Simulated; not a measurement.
# The H-GaN-H chair monolayer between two gates

Wanted: Fermi level and gate voltage of the H-GaN-H chair monolayer as it is charged.

Method: plane-wave DFT, PBE-D3(BJ), built-in PAW, in the first sound run; inputs show where later runs differ.

## Step 1: Set-up

The cell holds 4 atoms: 2 H, 1 N and 1 Ga. Cell: a = 3.184 Å, b = 3.184 Å, c = 37.393 Å, α = 90.0°, β = 90.0°, γ = 120.0°. Vacuum lies along c.

## Step 2: Relaxation

The starting cell is a guess, so the in-plane lattice and the atoms are relaxed first, with the slab cut off from its images along the normal.

input.yaml reads:

```yaml
crystal:
  lattice:
    - [3.1845, 0.0, 0.0]
    - [-1.59225, 2.7578578984, 0.0]
    - [0.0, 0.0, 37.3933333353]
  atoms:
    - { symbol: H, position: [0.6666666667, 0.3333333333, 0.4573007666] }
    - { symbol: "N", position: [0.6666666667, 0.3333333333, 0.4845783562] }
    - { symbol: Ga, position: [0.3333333333, 0.6666666667, 0.501782849] }
    - { symbol: H, position: [0.3333333333, 0.6666666667, 0.5426992334] }
  periodic: [true, true, false]
kpoints:
  mp_grid: { grid: [12, 12, 1] }
hamiltonian:
  xc: pbe
  dispersion: d3bj
scf:
  occupations: { method: fermi_dirac, width: 0.05 }
  convergence: { dr2_threshold: 1.0e-09 }
relax:
  f_tol: 0.004
  max_steps: 90
  cell: {}
output:
  write_potential: true
  write_density: true
  volumetric_format: npy
```

Run with:

```
dft run input.yaml --threads 4 --pin off --max-ram 6144MiB --backend cpu --events-out ev --progress --plain --runs-dir out
```

Numbers of over 12 decimals in the logs are rounded to 6 here.

Output:

```text
Warning: relax.cell: scf.convergence.dr2_threshold = 1e-9 eV is looser than the 2.2980047439e-10 eV advised for a relaxation that steers and ends on the stress (1e-10 eV for each atom of the cell: 4, times the square of relax.cell.stress_2d_tol = 0.05 N/m over 13.2 Å (the atoms' height at the walk's start and 5 Å past either face), 3.790e-2 GPa, over a crystal's default 0.05). What an SCF threshold leaves in a stress goes as its square root, and in the free energy as the threshold itself, and one threshold admits the most on a small cell: [figures from the program's tests cut] Set scf.convergence.dr2_threshold to 2.2980047439e-10 eV or tighter. [rest of the remark cut]
Engine: dft, x86_64-unknown-linux-gnu
Pseudopotentials: kind: paw
Pseudopotential: H, paw, valence charge 1, recommended cutoff 420 eV (normal), H.paw
Pseudopotential: N, paw, valence charge 5, recommended cutoff 420 eV (normal), N.paw
Pseudopotential: Ga, paw, valence charge 13, recommended cutoff 420 eV (normal), Ga.paw
Functional definition: PBE
  parameter kappa = 0.804
  parameter beta = 0.066725
  exchange = pbe_x(kappa = kappa, mu = beta*pi^2/3)
  correlation = pbe_c(beta = beta)
Crystal: 4 atoms, lattice volume = 328.403 Å³
Basis set: ecut = 420 eV, 6473 PW (Γ), exchange–correlation on 48×48×500 points (8 copies of the dense FFT grid, shifted against one another)
Bands: 14, of which v1, the nominal top of the filled ones, is band 10 counted from 1 (9 counted from 0)
Symmetry: 6 space group operations
Space group: P3m1 (ITA 156), of the structure as read, at distance tolerance 6.9e-5 Å
k-points: 19 of 144 (time reversal used)
Non-local potential: H, projectors of the file, l = 0: 2, l = 1: 1
Non-local potential: N, projectors of the file, l = 0: 2, l = 1: 2, l = 2: 1
Non-local potential: Ga, projectors of the file, l = 0: 2, l = 1: 2, l = 2: 3, l = 3: 1
PAW form: soft (Blöchl's): semilocal exchange-correlation on the pseudo side does not see the compensation charge
PAW one-centre angular grid: H, 110 points (default); XC on 64 Gauss nodes
PAW one-centre angular grid: N, 110 points (default); XC on 64 Gauss nodes
PAW one-centre angular grid: Ga, 590 points (default); XC on 64 Gauss nodes
Initial density: superposition of atomic densities (neutral atoms: chi_scale 0, normalization atom), corrected by the library's trained network
Initial wavefunctions: pseudopotential atomic-orbital guess
Functional: x = pbe(κ = 0.804, μ = 0.219515), c = pbe(β = 0.066725)
SCF iter   1: F=—  HF=-4199.852900 eV  |F-HF|=—  |Δ(HF+E_count)|=         —  Δρ=1.15e-3  dr2=7.62e-3  ethr=1.77e-3  ⟨swp⟩=8.8  Hψ=2033  notcnv=0
preconditioner: auto → Resta (q_TF=auto, 1.711 Å⁻¹)  ε∞=1.4  [insulator: Δε(μ)=3.081 eV  Ē_g=15.361 eV  σ=0.050 eV  W_gap=1.00  n_scr=20 (ndim 8)  ℏωp=9.2 eV  f_vac=0.840  D(μ)=0.00/eV (n_scr^D=0)  ε∞_Penn≈1.4  vacuum switching on, ρ_ref=1.7e-2 e/Å³]
SCF iter   2: F=—  HF=-4199.853999 eV  |F-HF|=—  |Δ(HF+E_count)|=   1.10e-3  Δρ=6.67e-4  dr2=2.07e-3  ethr=3.81e-5  ⟨swp⟩=3.2  Hψ=721  notcnv=0
SCF iter   3: F=—  HF=-4199.854296 eV  |F-HF|=—  |Δ(HF+E_count)|=   2.97e-4  Δρ=2.37e-4  dr2=7.62e-4  ethr=1.04e-5  ⟨swp⟩=2.5  Hψ=486  notcnv=0
SCF iter   4: F=—  HF=-4199.854228 eV  |F-HF|=—  |Δ(HF+E_count)|=   6.80e-5  Δρ=5.58e-5  dr2=8.67e-6  ethr=3.81e-6  ⟨swp⟩=2.6  Hψ=421  notcnv=0
SCF iter   5: F=—  HF=-4199.854238 eV  |F-HF|=—  |Δ(HF+E_count)|=   1.08e-5  Δρ=2.55e-5  dr2=1.70e-6  ethr=4.34e-8  ⟨swp⟩=3.0  Hψ=555  notcnv=0
SCF iter   6: F=—  HF=-4199.854200 eV  |F-HF|=—  |Δ(HF+E_count)|=   3.83e-5  Δρ=1.08e-5  dr2=2.33e-7  ethr=8.49e-9  ⟨swp⟩=2.7  Hψ=514  notcnv=0
SCF iter   7: F=—  HF=-4199.854200 eV  |F-HF|=—  |Δ(HF+E_count)|=   1.33e-7  Δρ=3.10e-6  dr2=3.16e-8  ethr=1.16e-9  ⟨swp⟩=2.4  Hψ=481  notcnv=0
SCF iter   8: F=—  HF=-4199.854200 eV  |F-HF|=—  |Δ(HF+E_count)|=   2.58e-8  Δρ=1.03e-6  dr2=2.24e-9  ethr=1.58e-10  ⟨swp⟩=2.3  Hψ=475  notcnv=0
SCF iter   9: F=-4199.854200 eV  HF=-4199.854200 eV  |F-HF|=1.64e-11  |Δ(HF+E_count)|=   3.18e-9  Δρ=2.71e-7  dr2=3.75e-10  ethr=5.00e-12  ⟨swp⟩=9.9  Hψ=1792  notcnv=0
SCF 1 converged in 9 iterations: F = -4199.854200 eV  dr2 = 3.75e-10
  greatest PAW one-centre occupation: 0.995 electrons in one spin orbital (limit 2), on the Ga atom at site 2 (counted from 0), in its partial waves of l = 2
relax step   1: F+E_penalty+E_count = -4199.85420022 eV  Δ(F+E_penalty+E_count) = +0.000e0 eV  max|allowed force component| = 9.652e-1 eV/Å  Δτ_max = 0.0000 Å  P = +2.195 N/m  Ω = 328.403 Å³  fix = [c, alpha, beta]  reactions: c +0.000 N/m  (9 SCF iters, accepted)
Crystal: 4 atoms, lattice volume = 326.888 Å³
Basis set: ecut = 420 eV, 6413 PW (Γ), exchange–correlation on 48×48×500 points (8 copies of the dense FFT grid, shifted against one another)
Initial density: handed on by an earlier stage of this run
Initial wavefunctions: those handed on with the density
iter 1 solved again at ethr=3.41e-4 eV; its pass at ethr=3.10e-3 eV (dr2=6.82e-2 eV) is discarded
SCF iter   1: F=—  HF=-4199.927332 eV  |F-HF|=—  |Δ(HF+E_count)|=         —  Δρ=3.93e-3  dr2=7.00e-2  ethr=3.41e-4  ⟨swp⟩=1.7  Hψ=2223  notcnv=0
preconditioner: auto → Resta (q_TF=auto, 1.713 Å⁻¹)  ε∞=1.4  [insulator: Δε(μ)=2.824 eV  Ē_g=15.011 eV  σ=0.050 eV  W_gap=1.00  n_scr=20 (ndim 8)  ℏωp=9.2 eV  f_vac=0.843  D(μ)=0.00/eV (n_scr^D=0)  ε∞_Penn≈1.4  vacuum switching on, ρ_ref=1.6e-2 e/Å³]
SCF iter   2: F=—  HF=-4199.913485 eV  |F-HF|=—  |Δ(HF+E_count)|=   1.38e-2  Δρ=1.73e-3  dr2=1.35e-2  ethr=3.41e-4  ⟨swp⟩=5.7  Hψ=848  notcnv=0
SCF iter   3: F=—  HF=-4199.910634 eV  |F-HF|=—  |Δ(HF+E_count)|=   2.85e-3  Δρ=1.00e-3  dr2=1.26e-3  ethr=6.75e-5  ⟨swp⟩=3.7  Hψ=618  notcnv=0  defer=1
SCF iter   4: F=—  HF=-4199.910572 eV  |F-HF|=—  |Δ(HF+E_count)|=   6.24e-5  Δρ=3.82e-4  dr2=3.50e-4  ethr=6.31e-6  ⟨swp⟩=2.6  Hψ=482  notcnv=0
SCF iter   5: F=—  HF=-4199.910504 eV  |F-HF|=—  |Δ(HF+E_count)|=   6.80e-5  Δρ=4.75e-5  dr2=5.15e-6  ethr=1.75e-6  ⟨swp⟩=2.1  Hψ=382  notcnv=0
SCF iter   6: F=—  HF=-4199.910477 eV  |F-HF|=—  |Δ(HF+E_count)|=   2.67e-5  Δρ=1.70e-5  dr2=6.27e-7  ethr=2.58e-8  ⟨swp⟩=2.8  Hψ=520  notcnv=0
SCF iter   7: F=—  HF=-4199.910438 eV  |F-HF|=—  |Δ(HF+E_count)|=   3.94e-5  Δρ=5.67e-6  dr2=9.08e-8  ethr=3.14e-9  ⟨swp⟩=2.5  Hψ=485  notcnv=0
SCF iter   8: F=—  HF=-4199.910438 eV  |F-HF|=—  |Δ(HF+E_count)|=   2.57e-8  Δρ=1.84e-6  dr2=9.92e-9  ethr=4.54e-10  ⟨swp⟩=2.6  Hψ=518  notcnv=0
SCF iter   9: F=-4199.910438 eV  HF=-4199.910438 eV  |F-HF|=2.95e-10  |Δ(HF+E_count)|=   2.18e-9  Δρ=5.78e-7  dr2=7.59e-10  ethr=5.00e-12  ⟨swp⟩=8.5  Hψ=2019  notcnv=0
[...]
SCF iter   3: F=—  HF=-4199.913797 eV  |F-HF|=—  |Δ(HF+E_count)|=   5.97e-5  Δρ=1.04e-4  dr2=2.60e-5  ethr=1.36e-6  ⟨swp⟩=3.1  Hψ=473  notcnv=0
SCF iter   4: F=—  HF=-4199.913767 eV  |F-HF|=—  |Δ(HF+E_count)|=   3.00e-5  Δρ=2.84e-5  dr2=6.07e-6  ethr=1.30e-7  ⟨swp⟩=3.2  Hψ=469  notcnv=0
SCF iter   5: F=—  HF=-4199.913765 eV  |F-HF|=—  |Δ(HF+E_count)|=   1.34e-6  Δρ=8.01e-6  dr2=1.18e-7  ethr=3.03e-8  ⟨swp⟩=2.9  Hψ=461  notcnv=0
SCF iter   6: F=—  HF=-4199.913727 eV  |F-HF|=—  |Δ(HF+E_count)|=   3.81e-5  Δρ=1.87e-6  dr2=7.88e-9  ethr=5.92e-10  ⟨swp⟩=2.3  Hψ=482  notcnv=0
SCF iter   7: F=-4199.913727 eV  HF=-4199.913727 eV  |F-HF|=2.01e-10  |Δ(HF+E_count)|=   1.20e-8  Δρ=4.50e-7  dr2=3.95e-10  ethr=5.00e-12  ⟨swp⟩=9.9  Hψ=1789  notcnv=0
SCF 3 converged in 7 iterations: F = -4199.913727 eV  dr2 = 3.95e-10
relax step   3: F+E_penalty+E_count = -4199.91372730 eV  Δ(F+E_penalty+E_count) = -3.290e-3 eV  max|allowed force component| = 3.663e-2 eV/Å  Δτ_max = 0.0017 Å  P = +0.472 N/m  Ω = 330.265 Å³  energy of the carried Pulay correction = -5.959e-4 eV  fix = [c, alpha, beta]  reactions: c +0.000 N/m  (7 SCF iters, accepted)
[...]
relax step   4: F+E_penalty+E_count = -4199.91392230 eV  Δ(F+E_penalty+E_count) = -1.950e-4 eV  max|allowed force component| = 6.075e-3 eV/Å  Δτ_max = 0.0017 Å  P = +0.016 N/m  Ω = 332.907 Å³  energy of the carried Pulay correction = -1.436e-3 eV  fix = [c, alpha, beta]  reactions: c +0.000 N/m  (7 SCF iters, accepted)
[...]
relax step   5: F+E_penalty+E_count = -4199.91389649 eV  Δ(F+E_penalty+E_count) = +2.580e-5 eV  max|allowed force component| = 2.994e-3 eV/Å  Δτ_max = 0.0001 Å  P = +0.000 N/m  Ω = 332.993 Å³  energy of the carried Pulay correction = -1.463e-3 eV  fix = [c, alpha, beta]  reactions: c +0.000 N/m  (5 SCF iters, accepted)
Initial wavefunctions: pseudopotential atomic-orbital guess (no wavefunctions were taken with the density)
iter 1 solved again at ethr=2.63e-7 eV; its pass at ethr=3.10e-3 eV (dr2=5.27e-5 eV) is discarded
SCF iter   1: F=—  HF=-4199.912399 eV  |F-HF|=—  |Δ(HF+E_count)|=         —  Δρ=9.98e-5  dr2=1.05e-6  ethr=2.63e-7  ⟨swp⟩=4.6  Hψ=3057  notcnv=0
preconditioner: auto → Resta (q_TF=auto, 1.707 Å⁻¹)  ε∞=1.4  [insulator: Δε(μ)=2.956 eV  Ē_g=15.043 eV  σ=0.050 eV  W_gap=1.00  n_scr=20 (ndim 8)  ℏωp=9.1 eV  f_vac=0.846  D(μ)=0.00/eV (n_scr^D=0)  ε∞_Penn≈1.4  vacuum switching on, ρ_ref=1.6e-2 e/Å³]
SCF iter   2: F=—  HF=-4199.914295 eV  |F-HF|=—  |Δ(HF+E_count)|=   1.90e-3  Δρ=5.00e-5  dr2=3.10e-7  ethr=5.24e-9  ⟨swp⟩=2.7  Hψ=553  notcnv=0
SCF iter   3: F=—  HF=-4199.915374 eV  |F-HF|=—  |Δ(HF+E_count)|=   1.08e-3  Δρ=1.13e-5  dr2=1.50e-7  ethr=1.55e-9  ⟨swp⟩=3.0  Hψ=595  notcnv=0
SCF iter   4: F=—  HF=-4199.915492 eV  |F-HF|=—  |Δ(HF+E_count)|=   1.18e-4  Δρ=1.30e-6  dr2=3.27e-9  ethr=7.49e-10  ⟨swp⟩=2.8  Hψ=513  notcnv=0
iter 5 met the thresholds in force, and the SCF goes on: an eigenvalue changes by 6.04 meV, over its tolerance of 1.02 meV (output.eigenvalues, Limitations)
SCF iter   5: F=-4199.915496 eV  HF=-4199.915496 eV  |F-HF|=3.82e-7  |Δ(HF+E_count)|=   3.69e-6  Δρ=3.62e-7  dr2=1.59e-10  ethr=5.00e-12  ⟨swp⟩=16.8  Hψ=2453  notcnv=0
iter 6 met the thresholds in force, and the SCF goes on: an eigenvalue changes by 5.77 meV, over its tolerance of 1.03 meV (output.eigenvalues, Limitations)
SCF iter   6: F=-4199.915496 eV  HF=-4199.915496 eV  |F-HF|=7.74e-8  |Δ(HF+E_count)|=   3.05e-7  Δρ=1.38e-7  dr2=2.75e-11  ethr=1.00e-12  ⟨swp⟩=7.9  Hψ=1858  notcnv=0
Mixer restart at iter 6: flushing history
SCF iter   7: F=-4199.915496 eV  HF=-4199.915496 eV  |F-HF|=1.00e-11  |Δ(HF+E_count)|=   7.75e-8  Δρ=8.03e-8  dr2=2.40e-11  ethr=1.00e-12  ⟨swp⟩=6.7  Hψ=1689  notcnv=0
SCF 6 converged in 7 iterations: F = -4199.915496 eV  dr2 = 2.40e-11
relax step   6: F+E_penalty+E_count = -4199.91549626 eV  Δ(F+E_penalty+E_count) = -1.600e-3 eV  max|allowed force component| = 2.523e-3 eV/Å  Δτ_max = 0.0000 Å  P = +0.029 N/m  Ω = 332.993 Å³  fix = [c, alpha, beta]  reactions: c +0.000 N/m  stress off target by 2.87e-2 N/m on what of the cell is left free  SCF on the basis re-selected at this cell (its energy is not comparable with the rows above)  (7 SCF iters)
basis re-selected at this cell: Δ(F+E_penalty+E_count) = -1.600e-3 eV, ΔP = +0.028 N/m vs the last step (what re-selecting the basis moved, of the pressure what is left beyond the Pulay correction that the steps carried, after the strain that the cell walked since its last selection, with what the two solves' SCF thresholds leave and, on support functions, any second-order correction that the steps lacked; it is no m [...]
WARN: The output density's exchange-correlation potential varies sharply where the density is thin. Do not read a vacuum level from v_tot or v_xc, or from such a field of the output density. On a cell that repeats whose density bears no net charge and no dipole along the vacuum's axis use v_es (v_loc + v_h of the components); under efield.dipole_correction with no amplitude use v_es + v_field, which holds any externa [...]
SCF converged after 7 iterations
an eigenvalue changed by more than its tolerance at an iteration that met the thresholds in force, so the SCF went on 2 times, its first undamped step at iteration 6: the last check found none over its tolerance
Free energy (F): -4199.915496 eV
Harris-Foulkes:  -4199.915496 eV  (|F-HF|=1.00e-11)
Internal energy: -4199.915496 eV  (E = F + TS)
E sigma→0 (E₀):  -4199.915496 eV
Fermi energy:    -4.269211 eV
--- Per-component energies (eV) ---
  E_band       = -292.142731
  E_kinetic    = 273.726015
  E_local      = -36757.424257  (includes V_loc(G=0)·N_el)
  E_nonlocal   = 475.677128
  E_hartree    = 18153.843486
  E_xc         = -146.183908
  E_vxc        = -156.340177  (∫ρ·V_xc dr)
  E_paw        = -2119.557796  (= ΣΔE_a)
  E_vpaw       = -435.465469  (= ΣTr[D̂ρ^β])
  E_aug_tail   = -0.002514  (compensation charges beyond the density's cutoff)
  E_ewald      = 15920.298711
  E_disp       = -0.292361  (pairwise vdW)
  E_smearing   = -0.000000  (= −TS)
  E_closure    = -0.000000  (closes the sum)
  Σ components = -4199.915496   (vs F -4199.915496, Δ=0.00e0)
--- Forces (eV/Å), atoms counted from 1 ---
  atom   1  H     -0.00000000    -0.00000000    -0.00252269
  atom   2  N     -0.00000000     0.00000000     0.00240536
  atom   3  Ga    -0.00000000    -0.00000000     0.00063275
  atom   4  H      0.00000000    -0.00000000    -0.00051437
  max |Σ_I F_I| component: 1.04e-6 eV/Å
--- 2D stress c σ (N/m, compression-positive) ---
        0.028703      -0.000000      -0.000000
       -0.000000       0.028703      -0.000000
       -0.000000      -0.000000       0.000000
  P = ½ c Tr σ = 0.0287 N/m
--- Band table (eV; the first three rows and the last of 19) ---
  k-point 0: bands = [... 6 lower, -12.4549, -7.5198, -5.7820, -5.7820, -2.8073 (-2.8073°), -1.5704, -1.2250, -0.6772]
  k-point 1: bands = [... 6 lower, -12.3953, -7.5031, -6.2047, -5.8750, -2.5837 (-2.5837°), -1.4105, -1.0236, -0.4989]
  k-point 2: bands = [... 6 lower, -12.2262, -7.6634, -6.9014, -6.1194, -2.1194 (-2.1194°), -0.9823, -0.5242, 0.0057]
  k-point 18: bands = [... 6 lower, -10.8090, -10.3017, -9.0219, -6.3437, 0.7349, 1.6224, 2.8049, 2.9880]
  ° read free of the cell's end (the report's vacuum.weakly_bound_levels)
--- Relaxed structure (5 steps of the walk, 5 accepted, 1 SCFs on fresh bases) ---
  F+E_penalty+E_count = -4199.91549626 eV   max|allowed force component| = 2.523e-3 eV/Å   (the final SCF, on the basis selected at the relaxed cell)
  cell:  # Å, volume = 332.9933 Å³
    - [3.206678, 1.6414989337091502e-18, 0]
    - [-1.603339, 2.777065, 0]
    - [0, 0, 37.3933333353]
  atoms:
    - { symbol: H, position: [0.666667, 0.333333, 0.456057] }
    - { symbol: N, position: [0.666667, 0.333333, 0.483446] }
    - { symbol: Ga, position: [0.333333, 0.666667, 0.502734] }
    - { symbol: H, position: [0.333333, 0.666667, 0.544123] }
```

Elapsed: 6.2 s, on 4 threads of AMD EPYC 9R45 (Zen 5), shared host; peak memory 0.66 GiB; 20 s of CPU time.

The steps of the relaxation:

| step | energy less that of the first step (eV) | largest force component (eV/Å) | volume (Å³) |
| --- | --- | --- | --- |
| 1 | 0.0000 | 0.9652 | 328.40 |
| 2 | -0.0562 | 0.1325 | 326.89 |
| 3 | -0.0595 | 0.0366 | 330.26 |
| 4 | -0.0597 | 0.0061 | 332.91 |
| 5 | -0.0597 | 0.0030 | 332.99 |
| 6* | -0.0613 | 0.0025 | 332.99 |

Relaxation steps marked * repeat the geometry before them on a plane-wave basis chosen anew for their cell, so energy and pressure can jump there.

The run keeps the 6 symmetry operations that it works with, so distortions that break them were not tested.

| cell as run | before | after | change |
| --- | --- | --- | --- |
| a (Å) | 3.184 | 3.207 | +0.7 % |
| b (Å) | 3.184 | 3.207 | +0.7 % |

The atoms that moved most (Å, along periodic axes as changes of fractional coordinates times the final cell, across vacuum about the mean position):

| atom | dx | dy | dz | length |
| --- | --- | --- | --- | --- |
| H4 | 0.000 | 0.000 | 0.053 | 0.053 |
| H1 | 0.000 | 0.000 | -0.047 | 0.047 |
| N2 | 0.000 | 0.000 | -0.042 | 0.042 |
| Ga3 | 0.000 | 0.000 | 0.036 | 0.036 |

Final coordinates:

```xyz
4
Lattice="3.2067 0.0000 0.0000 -1.6033 2.7771 0.0000 0.0000 0.0000 37.3933" Properties=species:S:1:pos:R:3
H     1.6033    0.9257   17.0535
N     1.6033    0.9257   18.0777
Ga    0.0000    1.8514   18.7989
H     0.0000    1.8514   20.3466
```

This step gave:

| Item | Value |
| --- | --- |
| gap on the k-mesh | 2.975 eV |

The lattice constant a goes from 3.184 to 3.207 Å.

(Part 1 of 4 ends here.)

[Logs are printed without paths, hosts, clocks, repeated set-up lines and the standing remarks that a program may print on its own settings, such as how far it seeks lower states.]

[Hosts, paths, dates, database ids (printed as entryN), source tags and the programs' standing remarks are cut or masked in the printed files.]

[Maps of the electrostatic potential energy from the program leave out the sawtooth potential of an applied field or a dipole correction, so their vacuum need not be flat; planar profiles and work functions include it.]
